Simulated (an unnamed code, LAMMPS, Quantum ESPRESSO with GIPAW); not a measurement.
# What 23Na and 29Si NMR sees in a model phosphosilicate glass

The model is a phosphosilicate glass of 40 atoms, P2Si6Ca3Na6O23, relaxed by DFT.

```
P Si Ca Na O
1.0
     8.82644    0.27566   -0.15900
     0.27566    7.56942    0.45555
    -0.15900    0.45555    8.18387
P Si Ca Na O
2 6 3 6 23
Direct
  0.28307 0.84302 0.76890
  0.02740 0.26218 0.28887
  0.38500 0.77261 0.29097
  0.56258 0.49118 0.12954
  0.79770 0.77424 0.99450
  0.18232 0.19534 0.62797
  0.01541 0.84178 0.28796
  0.72432 0.31013 0.46942
  0.45690 0.50167 0.70388
  0.46437 0.07427 0.94703
  0.68893 0.78393 0.57628
  0.84535 0.38330 0.88521
  0.01547 0.57368 0.62974
  0.70483 0.04323 0.23675
  0.91223 0.01364 0.74282
  0.43212 0.14078 0.42573
  0.16752 0.61257 0.03845
  0.70515 0.61683 0.09733
  0.46930 0.69349 0.46300
  0.70393 0.44223 0.60831
  0.19485 0.97188 0.61821
  0.71515 0.97292 0.97435
  0.70754 0.10021 0.52283
  0.03607 0.26776 0.71217
  0.19541 0.77888 0.30674
  0.90812 0.77937 0.43251
  0.16828 0.25643 0.41496
  0.44678 0.96248 0.22169
  0.40984 0.61922 0.15772
  0.95674 0.78259 0.11064
  0.23732 0.92453 0.92331
  0.99001 0.06788 0.26289
  0.60308 0.35429 0.30277
  0.45809 0.84118 0.75417
  0.53647 0.37370 0.97953
  0.22947 0.65522 0.75928
  0.89196 0.34444 0.37923
  0.34981 0.24710 0.67946
  0.84383 0.71103 0.81863
  0.05212 0.36547 0.12709
```

Atoms are numbered through the whole cell, in this order.

```csv
atom,surroundings,further,mean bond (Å),bridge angle (°)
Si3,Q2,next 2 Si,1.651,146
Si4,Q3,next 3 Si,1.645,143
Si5,Q2,next 2 Si,1.646,148
Si6,Q2,next 2 P,1.662,124
Si7,Q3,"next 1 P, 2 Si",1.642,153
Si8,Q2,"next 1 P, 1 Si",1.656,145
Na12,Na[6],-,2.635,-
Na13,Na[5],-,2.469,-
Na14,Na[6],-,2.524,-
Na15,Na[5],-,2.516,-
Na16,Na[6],-,2.507,-
Na17,Na[6],-,2.418,-
```

**Question.** What NMR parameters does DFT with PBE give for these sites (GIPAW shieldings, PAW field gradients)?

Reference lines, from the same functional and files: 23Na: δ = (558.5 − σ) / 1.367, zero at aqueous Na+, fitted to 5 measured sites in Na2S, Na2Si2O5, NaCl, NaF and NaOH, with a scatter of 2.9 ppm (standard error over the points kept); 29Si: δ = (307.6 − σ) / 1.246, zero at TMS, fitted to 11 measured sites in Al2Si2O5(OH)4, Al2SiO5, BaSiO3, Li2Si2O5, LiAlSi2O6, Mg3Si4O10(OH)2, Na2Si2O5, SiO2 and SrLi2SiO4 and others, with a scatter of 1.4 ppm (standard error over the points kept). Those crystals were relaxed in atoms and cell by the unnamed code on the PAW set used for this model (soft_1). The σ that goes into the lines is σ_iso plus the shape term of a spherical sample, 7.6 ppm here. No line is used for 43Ca: fewer than four measured compounds were at hand. The silicon line rests on four-coordinate oxides alone. Of the shifts, some of 23Na (fitted from 7.17 to 49.8 ppm) lie beyond the fitted range, where the error can exceed the scatter.

σ_iso holds no macroscopic shape term. C_Q is for 23Na.

```csv
atom,σ_iso (ppm),span (ppm),δ_iso (ppm),C_Q (MHz),η_Q
Si3,413.4,107.6,-91.0,-,-
Si4,416.7,79.8,-93.7,-,-
Si5,409.1,106.5,-87.6,-,-
Si6,402.4,201.2,-82.2,-,-
Si7,433.1,138.4,-106.9,-,-
Si8,414.2,166.1,-91.7,-,-
Na12,558.2,9.2,-5.4,1.81,0.24
Na13,533.1,41.1,13.0,4.10,0.83
Na14,530.0,43.1,15.2,-4.74,0.99
Na15,536.0,57.8,10.9,-4.55,0.39
Na16,533.0,49.2,13.1,-3.80,0.76
Na17,539.6,27.8,8.2,-2.39,0.52
```

The 23Na classes overlap, and bond length explains only part of their spread (correlation with the shift -0.67 over 6 atoms). The mean 29Si shift falls with the number of bridging anions, by 12 ppm per bridge from Q2 to Q3, the order on which Qn assignments rest, though with so few atoms angles weigh in as well. The shares of structural units belong to this one small cell, cooled at 50 K/ps, and are not those of a real glass; strain and the lack of motion tend to raise C_Q of tetrahedral and modifier sites. The response used a single k-point, (¼, ¼, ¼). In tests on three oxide cells of about 25 atoms that left errors of 1 to 3.5 ppm on Si and Al, under 1 ppm on B, Li and H and 5 to 12 ppm on O (r.m.s., against a shifted 2×2×2 mesh); other nuclei were not tested. Spans missed by up to 10 ppm on Si and Al and by tens of ppm on O, so none are given for anions.

Measured cost of this study's runs, whether or not they are used above (PBE, Na6Ca3Si6P2O23, 40 atoms), on shared hosts:

| program | run | k-mesh | cutoff | hardware | wall time |
| --- | --- | --- | --- | --- | --- |
| unnamed code | SCF and fields at the nuclei | 2×2×2 | 420 eV | 4 threads of Arm Neoverse V1 | 29 s |

Each time is that of one step. Some steps read the files of earlier runs, which need not all be listed here.

[Logs are printed without paths, hosts, clocks, repeated set-up lines and the standing remarks that a program may print on its own settings, such as how far it seeks lower states.]

[Hosts, paths, dates, database ids (printed as entryN), source tags and the programs' standing remarks are cut or masked in the printed files.]

[Where a shifted k mesh is named, it is that of the shielding runs; field gradients and relaxations by the unnamed code can have run on the unshifted mesh.]

[This study's Quantum ESPRESSO runs used a patched development version (8.0dev).]
